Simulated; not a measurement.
## Bands, cutoff and cost in G0W0 for Ge4H (hydrogen-terminated (111) film, 8 layers)

Aim: see how the G0W0 gap of Ge4H (hydrogen-terminated (111) film, 8 layers) on PBEsol moves with empty bands and screening cutoff, and what each rung costs.

Main program and level: unnamed code; G0W0 on PBEsol, plane waves, PAW; PAW set soft_1.

### Step 1. Set-up

The cell holds 10 atoms: 8 Ge and 2 H. Its edges and angles: a = 3.961 Å, b = 3.961 Å, c = 50.600 Å, α = 90.0°, β = 90.0°, γ = 120.0°. It derives from Ge. Vacuum lies along c.

The structure was relaxed with PBEsol (ions only). The runs that relaxed it are not among those shown. The Coulomb interaction is cut off across the vacuum.

### Step 2. 409 empty bands, screening to 41 eV

Now the one-shot GW correction: screening in the RPA, then the self-energy of the levels asked for. This step takes PAW set soft_1 files.

File input.yaml:

```yaml
crystal:
  lattice:
    - [3.9608020663, 0.0, 0.0]
    - [-1.9804010331, 3.4301552088, 0.0]
    - [0.0, 0.0, 50.6]
  atoms:
    - { symbol: Ge, position: [0.3333333333, 0.6666666667, 0.3953385974] }
    - { symbol: Ge, position: [0.0, 0.0, 0.4111032679] }
    - { symbol: Ge, position: [0.0, 0.0, 0.4593520457] }
    - { symbol: Ge, position: [0.6666666667, 0.3333333333, 0.4758093168] }
    - { symbol: Ge, position: [0.6666666667, 0.3333333333, 0.5241906832] }
    - { symbol: Ge, position: [0.3333333333, 0.6666666667, 0.5406479543] }
    - { symbol: Ge, position: [0.3333333333, 0.6666666667, 0.5888967321] }
    - { symbol: Ge, position: [0.0, 0.0, 0.6046614026] }
    - { symbol: H, position: [0.3333333333, 0.6666666667, 0.3646678914] }
    - { symbol: H, position: [0.0, 0.0, 0.6353321086] }
  periodic: [true, true, false]
kpoints:
  mp_grid: { grid: [6, 6, 1] }
hamiltonian:
  xc: pbesol
  pseudopotentials: { kind: paw, paw: { folder: soft_1 }, xc_functional: pbe }
scf:
  occupations: { method: fixed }
gw:
  n_empty_bands: 409
  ecut_chi: 41
  qp_bands: [v3, c3]
  qp_kpoints: band_edges
  screening: { model: contour_deformation }
```

Started as:

```console
$ dft run input.yaml --threads 3 --pin off --max-ram 92160MiB --backend cuda --events-out ev --progress --plain --runs-dir out --devices 1 --max-vram 13GiB
```

Numbers of over 12 decimals in the logs are rounded to 6 here.

The program printed:

```text
GPUs: using 1 of 1 available (devices: 1).
Engine: dft, x86_64-unknown-linux-gnu
Pseudopotentials: kind: paw
Pseudopotential: Ge, paw, valence charge 14, recommended cutoff 420 eV (normal), soft_1/Ge.paw
Pseudopotential: H, paw, valence charge 1, recommended cutoff 420 eV (normal), soft_1/H.paw
Functional definition: PBEsol
  exchange = pbesol_x
  correlation = pbesol_c
device memory: the entry about to start is reckoned to put 5.3 GiB on a device that reports 36.4 GiB free (of which the cap on the GPU budget leaves the run 13.0 GiB)
GPU FFT provider: cuFFT
GPU libraries: cuBLAS 13.8.2, cuFFT 12.4.0, cuSOLVER 12.3.4
Crystal: 10 atoms, lattice volume = 687.460 Å³
Basis set: ecut = 420 eV, 13597 PW (Γ)
Bands: 69, of which v1, the nominal top of the filled ones, is band 57 counted from 1 (56 counted from 0)
Symmetry: 12 space group operations
Space group: P-3m1 (ITA 164), of the structure as read, at distance tolerance 8.8e-5 Å
k-points: 7 of 36
Non-local potential: Ge, projectors of the file, l = 0: 2, l = 1: 2, l = 2: 3, l = 3: 1
Non-local potential: H, projectors of the file, l = 0: 2, l = 1: 1
PAW form: soft (Blöchl's): semilocal exchange-correlation on the pseudo side does not see the compensation charge
PAW frozen core: Ge, regenerated for the run's functional, and the local potential with it (the file was generated under x = pbe(κ = 0.804, μ = 0.219515), c = pbe(β = 0.066725))
PAW one-centre angular grid: Ge, 590 points (default); XC on 64 Gauss nodes
PAW one-centre angular grid: H, 110 points (default); XC on 64 Gauss nodes
Initial density: superposition of atomic densities (neutral atoms: chi_scale 0, normalization atom)
Initial wavefunctions: pseudopotential atomic-orbital guess
GPU buffer pool allocated for 262440 grid points (all kernels)
GPU transforms: local potential and band sums: pruned to the plane-wave sphere, on 25×27×360
Functional: x = pbesol(κ = 0.804, μ = 0.123457), c = pbesol(β = 0.046)
iter 1 solved again at ethr=2.74e-3 eV; its pass at ethr=3.10e-3 eV (dr2=3.13e0 eV) is discarded
SCF iter   1: F=—  HF=-34059.363083 eV  |F-HF|=—  |Δ(HF+E_count)|=         —  Δρ=2.33e-2  dr2=3.11e0  ethr=2.74e-3  ⟨swp⟩=1.1  Hψ=2244  notcnv=0  defer=58
preconditioner: auto → Resta (q_TF=auto, 2.022 Å⁻¹)  ε∞=1.5  [insulator: Δε(μ)=0.600 eV  Ē_g=22.267 eV  n_scr=110 (ndim 8)  ℏωp=15.1 eV  f_vac=0.695  ε∞_Penn≈1.5  vacuum switching on, ρ_ref=3.6e-2 e/Å³]
SCF iter   2: F=—  HF=-34058.761219 eV  |F-HF|=—  |Δ(HF+E_count)|=   6.02e-1  Δρ=1.10e-2  dr2=6.65e-1  ethr=2.73e-3  ⟨swp⟩=2.0  Hψ=547  notcnv=0  defer=66
SCF iter   3: F=—  HF=-34058.676620 eV  |F-HF|=—  |Δ(HF+E_count)|=   8.46e-2  Δρ=2.18e-3  dr2=3.93e-1  ethr=5.83e-4  ⟨swp⟩=3.4  Hψ=709  notcnv=0  defer=69
SCF iter   4: F=—  HF=-34058.627398 eV  |F-HF|=—  |Δ(HF+E_count)|=   4.92e-2  Δρ=1.15e-3  dr2=1.91e-2  ethr=3.45e-4  ⟨swp⟩=3.9  Hψ=630  notcnv=0  defer=69
SCF iter   5: F=—  HF=-34058.626124 eV  |F-HF|=—  |Δ(HF+E_count)|=   1.27e-3  Δρ=4.33e-4  dr2=1.02e-3  ethr=1.68e-5  ⟨swp⟩=3.7  Hψ=688  notcnv=0  defer=69
SCF iter   6: F=—  HF=-34058.626209 eV  |F-HF|=—  |Δ(HF+E_count)|=   8.53e-5  Δρ=1.45e-4  dr2=1.40e-4  ethr=8.98e-7  ⟨swp⟩=3.4  Hψ=908  notcnv=0  defer=69
SCF iter   7: F=—  HF=-34058.626224 eV  |F-HF|=—  |Δ(HF+E_count)|=   1.40e-5  Δρ=3.52e-5  dr2=5.34e-6  ethr=1.23e-7  ⟨swp⟩=2.7  Hψ=649  notcnv=0  defer=67
SCF iter   8: F=—  HF=-34058.626228 eV  |F-HF|=—  |Δ(HF+E_count)|=   4.12e-6  Δρ=8.78e-6  dr2=4.62e-7  ethr=4.69e-9  ⟨swp⟩=3.9  Hψ=1015  notcnv=0  defer=66
SCF iter   9: F=-34058.626228 eV  HF=-34058.626228 eV  |F-HF|=1.34e-8  |Δ(HF+E_count)|=   3.98e-7  Δρ=2.31e-6  dr2=3.36e-8  ethr=8.77e-11  ⟨swp⟩=18.6  Hψ=2480  notcnv=0
SCF 1 converged in 9 iterations: F = -34058.626228 eV  dr2 = 3.36e-8
  greatest PAW one-centre occupation: 0.998 electrons in one spin orbital (limit 2), on the Ge atom at site 7 (counted from 0), in its partial waves of l = 2
device memory: the entry about to start is reckoned to put 6.2 GiB (of the 6.4 GiB reckoned in all, the device holds 0.2 GiB already) on a device that reports 36.2 GiB free (of which the cap on the GPU budget leaves the run 12.8 GiB)
NSCF: frozen V_eff on 7 k-points
the band table was solved once the SCF had ended and its energy, with any forces and stress, was formed, with the checks that follow a solve (2301 applications of the Hamiltonian). They found nothing against the state; the energy, forces and stress were not computed again (output.eigenvalues in the input reference)
device memory: the entry about to start is reckoned to put 7.1 GiB on a device that reports 36.4 GiB free (of which the cap on the GPU budget leaves the run 13.0 GiB)
NSCF: frozen V_eff on 7 k-points
G₀W₀ screening: q 1/7
[... further progress lines ...]
SCF converged after 9 iterations
Free energy (F): -34058.626228 eV
Harris-Foulkes:  -34058.626228 eV  (|F-HF|=1.34e-8)
Internal energy: -34058.626228 eV  (E = F + TS)
E sigma→0 (E₀):  -34058.626228 eV
Fermi energy:    -4.227314 eV
--- Per-component energies (eV) ---
  E_band       = -2637.163339
  E_kinetic    = 770.571214
  E_local      = -736129.699605  (includes V_loc(G=0)·N_el)
  E_nonlocal   = 1760.560129
  E_hartree    = 366923.874842
  E_xc         = -585.648717
  E_vxc        = -543.383810  (∫ρ·V_xc dr)
  E_paw        = -15784.801769  (= ΣΔE_a)
  E_vpaw       = -2342.950357  (= ΣTr[D̂ρ^β])
  E_aug_tail   = -0.001693  (compensation charges beyond the density's cutoff)
  E_ewald      = 348979.175869
  E_core_change = 7.343502  (= ΣΔE_core)
  E_smearing   = -0.000000  (= −TS)
  E_closure    = -0.000000  (closes the sum)
  Σ components = -34058.626228   (vs F -34058.626228, Δ=0.00e0)
--- Band table (eV; the first three rows and the last of 7) ---
  k-point 0: bands = [... 53 lower, -4.6499, -4.6499, -4.2273, -4.2273, -3.7096, -3.5058, -3.3522, -3.1548, ... 8 higher]
  k-point 1: bands = [... 53 lower, -5.6534, -5.3293, -5.1634, -4.6991, -2.6328, -2.3988, -2.3434, -2.1461, ... 8 higher]
  k-point 2: bands = [... 53 lower, -6.4269, -5.9121, -5.9091, -5.4281, -3.2539, -3.1090, -2.8163, -2.4477, ... 8 higher]
  k-point 6: bands = [... 53 lower, -7.8224, -6.7794, -6.7794, -6.7589, -2.2795, -2.1589, -2.1589, -0.7431, ... 8 higher]
  ° read free of the cell's end (the report's vacuum.weakly_bound_levels)
--- G₀W₀: contour deformation, 7 samples at zero and on the imaginary axis and 2 off it, 36 q-points, 409 empty bands' worth ---
  eigenvalues of the whole cell's RPA ε∞ on this k-mesh (on a slab, of 1 + 4πα/V) = 1.2554, 10.2937, 10.2937; static W/v taken at q = 0 is 0.255664
  gw.qp_kpoints: band_edges: 5 of 7 stored k-points solved, in 1 pass; an edge of the gap read off the rows below is read off those points alone
    valence top: of the k-points left out ik 4 came nearest to being solved in a further pass, in band 57 (counted from 1, as in the quasiparticle table): it holds the edge there only if its correction is more favourable than any solved in that band by at least 1.165 eV; those differ by 0.164 eV
    conduction bottom: of the k-points left out ik 5 came nearest to being solved in a further pass, in band 58 (counted from 1, as in the quasiparticle table): it holds the edge there only if its correction is more favourable than any solved in that band by at least 0.802 eV; those differ by 0.270 eV
  `?` marks the rows in doubt; gw_qp.tsv's column doubts and the gw_qp event give each row's grounds
    ik  band        ε_KS         Σx   Σc(E_QP)       V_xc       Z   E_QP_lin       E_QP  E_QP is
     0    55     -4.6499   -15.3673     1.2091   -14.2095  0.7280    -4.5988    -4.5986  root
     0    56     -4.2273   -15.4330     1.0550   -14.4801  0.7370    -4.1257    -4.1253  root
     0    57     -4.2273   -15.4330     1.0550   -14.4801  0.7370    -4.1257    -4.1253  root
     0    58     -3.7096   -10.2321    -3.1920   -14.1011  0.7400    -3.0011    -3.0327  root
     0    59     -3.5058   -10.4811    -3.2040   -14.4078  0.7363    -2.7213    -2.7831  root ?
     0    60     -3.3522   -11.5540    -3.1806   -15.5565  0.7383    -2.4378    -2.5304  root ?
     1    55     -5.3293   -14.8892     1.3396   -13.5616  0.7298    -5.3173    -5.3173  root
     1    56     -5.1634   -15.2142     1.3638   -13.8642  0.7236    -5.1496    -5.1496  root
     1    57     -4.6991   -15.2961     1.1869   -14.1802  0.7337    -4.6283    -4.6281  root
     1    58     -2.6328    -9.8075    -3.3460   -13.8278  0.7361    -1.9125    -1.9585  root
     1    59     -2.3988    -8.1316    -3.4757   -12.0450  0.7336    -1.9462    -1.9612  root
     1    60     -2.3434    -8.9274    -3.5393   -13.0126  0.7315    -1.7705    -1.7975  root
     2    55     -5.9121   -15.1806     1.6777   -13.4624  0.7149    -5.9526    -5.9525  root
     2    56     -5.9091   -14.9700     1.5600   -13.3906  0.7237    -5.9285    -5.9285  root
     2    57     -5.4281   -15.2468     1.4840   -13.7802  0.7271    -5.4108    -5.4107  root
     2    58     -3.2539    -8.0680    -3.3135   -11.7882  0.7405    -2.8355    -2.8471  root
     2    59     -3.1090    -9.3225    -3.2689   -13.1460  0.7385    -2.5292    -2.5545  root
     2    60     -2.8163    -7.8806    -3.4633   -11.7473  0.7344    -2.3981    -2.4129  root
     3    55     -6.2062   -15.1930     1.8071   -13.3270  0.7109    -6.2652    -6.2651  root
     3    56     -6.1986   -15.0427     1.7197   -13.2779  0.7201    -6.2438    -6.2437  root
     3    57     -5.7194   -15.2553     1.6108   -13.6427  0.7245    -5.7213    -5.7213  root
     3    58     -3.3535    -9.7649    -3.1675   -13.5275  0.7388    -2.7279    -2.7584  root
     3    59     -3.2760    -7.5717    -3.4431   -11.3552  0.7407    -2.9281    -2.9356  root
     3    60     -2.9695    -7.6408    -3.4502   -11.4528  0.7389    -2.5983    -2.6076  root
     6    55     -6.7794   -14.8690     1.9399   -12.8384  0.7102    -6.8704    -6.8701  root
     6    56     -6.7794   -14.8690     1.9399   -12.8384  0.7102    -6.8704    -6.8701  root
     6    57     -6.7589   -14.7894     1.8797   -12.8474  0.7139    -6.8212    -6.8212  root
     6    58     -2.2795    -7.6514    -3.6486   -11.7295  0.7371    -1.8362    -1.8501  root
     6    59     -2.1589    -7.6055    -3.6599   -11.6965  0.7356    -1.7139    -1.7278  root
     6    60     -2.1589    -7.6055    -3.6599   -11.6965  0.7356    -1.7139    -1.7278  root
```

The job ended after 73 s (1 × NVIDIA H100 80GB HBM3 (shared by 6 runs) with 3 threads of AMD EPYC 7R13 (Zen 3), shared host; peak memory 2.3 GiB).

This step gave:

| Quantity | Value |
| --- | --- |
| bands summed | 466 |
| plane waves in the screening matrix | 389 |
| q-points in the mesh | 36 |
| G0W0 gap on the mesh | 1.093 eV |
| k of the valence top | 0, 0, 0 |
| k of the conduction bottom | 0, 0, 0 |
| starting gap on the mesh | 0.5177 eV |
| Z at the valence top | 0.7370 |
| Z at the conduction bottom | 0.7400 |
| least direct G0W0 gap on the computed points | 1.093 eV |

The gap on the mesh goes from 0.52 eV to 1.09 eV, a correction of +0.57 eV. Between the two edge states, bare exchange in place of the xc potential would open the gap by 4.82 eV, and correlation takes back 4.25 eV.

### Step 3. 1013 empty bands, screening to 75 eV

Bands and screening cutoff are moved together, since each hides the error of the other.

input.yaml: that of step 2 with these lines changed.

```diff
@@ -24,5 +24,6 @@
   occupations: { method: fixed }
+  convergence: { dr2_threshold: 1.0e-10 }
 gw:
-  n_empty_bands: 409
-  ecut_chi: 41
+  n_empty_bands: 1013
+  ecut_chi: 75.0
   qp_bands: [v3, c3]
```

The program printed:

```text
GPUs: using 1 of 1 available (devices: 1).
[...]
GPU FFT provider: cuFFT
GPU libraries: cuBLAS 13.8.2, cuFFT 12.4.0, cuSOLVER 12.3.4
Crystal: 10 atoms, lattice volume = 687.460 Å³
Basis set: ecut = 420 eV, 13597 PW (Γ)
Bands: 69, of which v1, the nominal top of the filled ones, is band 57 counted from 1 (56 counted from 0)
[... 1 set-up line left out ...]
[...]
k-points: 7 of 36
[...]
GPU buffer pool allocated for 262440 grid points (all kernels)
[...]
SCF iter  12: F=-34058.626228 eV  HF=-34058.626228 eV  |F-HF|=7.57e-10  |Δ(HF+E_count)|=  3.13e-10  Δρ=4.94e-8  dr2=1.13e-11  ethr=1.00e-12  ⟨swp⟩=18.4  Hψ=2443  notcnv=0
SCF 1 converged in 12 iterations: F = -34058.626228 eV  dr2 = 1.13e-11
[...]
NSCF: frozen V_eff on 7 k-points
[...]
G₀W₀ screening: q 1/7
[... further progress lines ...]
SCF converged after 12 iterations
Free energy (F): -34058.626228 eV
[...]
Internal energy: -34058.626228 eV  (E = F + TS)
E sigma→0 (E₀):  -34058.626228 eV
Fermi energy:    -4.227217 eV
[...]
--- Band table (eV; the first three rows and the last of 7) ---
  k-point 0: bands = [... 53 lower, -4.6498, -4.6498, -4.2272, -4.2272, -3.7095, -3.5056, -3.3521, -3.1547, ... 8 higher]
  k-point 1: bands = [... 53 lower, -5.6533, -5.3292, -5.1633, -4.6990, -2.6327, -2.3987, -2.3433, -2.1460, ... 8 higher]
  k-point 2: bands = [... 53 lower, -6.4268, -5.9120, -5.9090, -5.4280, -3.2538, -3.1089, -2.8161, -2.4476, ... 8 higher]
  k-point 6: bands = [... 53 lower, -7.8223, -6.7793, -6.7793, -6.7588, -2.2794, -2.1588, -2.1588, -0.7430, ... 8 higher]
  ° read free of the cell's end (the report's vacuum.weakly_bound_levels)
[...]
0    55     -4.6498   -15.3673     0.8799   -14.2095  0.7238    -4.9330    -4.9277  root
     0    56     -4.2272   -15.4330     0.7098   -14.4801  0.7325    -4.4736    -4.4703  root
     0    57     -4.2272   -15.4330     0.7098   -14.4801  0.7325    -4.4736    -4.4703  root
     0    58     -3.7095   -10.2321    -3.4485   -14.1011  0.7377    -3.2747    -3.2892  root
     0    59     -3.5056   -10.4811    -3.4508   -14.4078  0.7339    -3.0096    -3.0298  root
     0    60     -3.3521   -11.5540    -3.4562   -15.5565  0.7348    -2.7812    -2.8059  root
     1    55     -5.3292   -14.8891     1.0395   -13.5616  0.7253    -5.6221    -5.6172  root
     1    56     -5.1633   -15.2142     1.0517   -13.8642  0.7199    -5.4685    -5.4616  root
[...]
6    57     -6.7588   -14.7894     1.6121   -12.8474  0.7111    -7.0956    -7.0887  root
     6    58     -2.2794    -7.6514    -3.8310   -11.7294  0.7359    -2.0287    -2.0324  root
     6    59     -2.1588    -7.6056    -3.8406   -11.6964  0.7340    -1.9045    -1.9085  root
     6    60     -2.1588    -7.6056    -3.8406   -11.6964  0.7340    -1.9045    -1.9085  root
```

Elapsed: 2.5 min, on 1 × NVIDIA H100 80GB HBM3 (shared by 6 runs) with 3 threads; peak memory 4.4 GiB; 4 min of CPU time.

This step gave:

| Quantity | Value |
| --- | --- |
| bands summed | 1070 |
| plane waves in the screening matrix | 1001 |
| q-points in the mesh | 36 |
| G0W0 gap on the mesh | 1.181 eV |
| k of the valence top | 0, 0, 0 |
| k of the conduction bottom | 0, 0, 0 |
| starting gap on the mesh | 0.5177 eV |
| Z at the valence top | 0.7325 |
| Z at the conduction bottom | 0.7377 |
| least direct G0W0 gap on the computed points | 1.181 eV |

Against the run with 6×6×1 mesh, 409 empty bands, screening to 41 eV, PAW set soft_1 files, the gap moves by +0.09 eV.

### Step 4. Side by side

Times are wall times on 1 × NVIDIA H100 80GB HBM3 (shared by 6 runs) with 3 threads of AMD EPYC 7R13 (Zen 3), shared host, good to a factor of about two.

```tsv
mesh	files	frequency	bands summed	cutoff (eV)	start (eV)	G0W0 (eV)	time	host memory (GiB)
6×6×1	PAW set soft_1	contour deformation	466	41	0.518	1.093	73 s	2.3
6×6×1	PAW set soft_1	contour deformation	1070	75	0.518	1.181	2.5 min	4.4
```

The parts of the quasiparticle energy at the two band edges (eV; QP = start + Σx + Σc − Vxc):

```tsv
run	edge	start	Σx	Σc	Vxc	Z	QP
466 bands	valence top	-4.23	-15.43	1.05	-14.48	0.74	-4.13
466 bands	conduction bottom	-3.71	-10.23	-3.19	-14.10	0.74	-3.03
1070 bands	valence top	-4.23	-15.43	0.71	-14.48	0.73	-4.47
1070 bands	conduction bottom	-3.71	-10.23	-3.45	-14.10	0.74	-3.29
```

### Step 5. Results

| Item | Value |
| --- | --- |
| 466 bands, 41 eV | 1.093 eV |
| 1070 bands, 75 eV | 1.181 eV |
| estimated limit in bands and cutoff | 1.25 eV |
| mesh and start | 6×6×1, PBEsol |

A line in one over the bands through the two rungs gives 1.25 eV, +0.07 eV from the top rung; with two points alone it is an unchecked estimate. The rungs stand 0.16 eV (466 bands) and 0.07 eV (1070 bands) from it. From 466 to 1070 bands the gap moves by +0.09 eV while the time grows 2.0-fold. Σc changes by −0.35 eV at the valence top and −0.26 eV at the conduction bottom, so the levels themselves move more than the gap between them. In a film the band edges may be surface states, so its gap need not approach the bulk's. At these cutoffs the gaps of films stand short of the band limit, often by tenths of an eV, while the trend with thickness is less touched. The mesh in the plane is coarse for a sheet; gap and any exciton binding can still move on denser ones. The many-body steps are scalar-relativistic: spin-orbit coupling is not in them.

[Paths, hosts, dates, memory and timing lines, banners, echoed tables and standing remarks are left out of the program output.]

[Logs are printed without paths, hosts, clocks, repeated set-up lines and the standing remarks that a program may print on its own settings, such as how far it seeks lower states.]

[Runs of the session that timed out or met a known fault of the program may be left out.]

[Cells called generated may have been cut or substituted from an entry of the Crystallography Open Database or the Materials Project.]

[Hosts, paths, dates, database ids (printed as entryN), source tags and the programs' standing remarks are cut or masked in the printed files.]
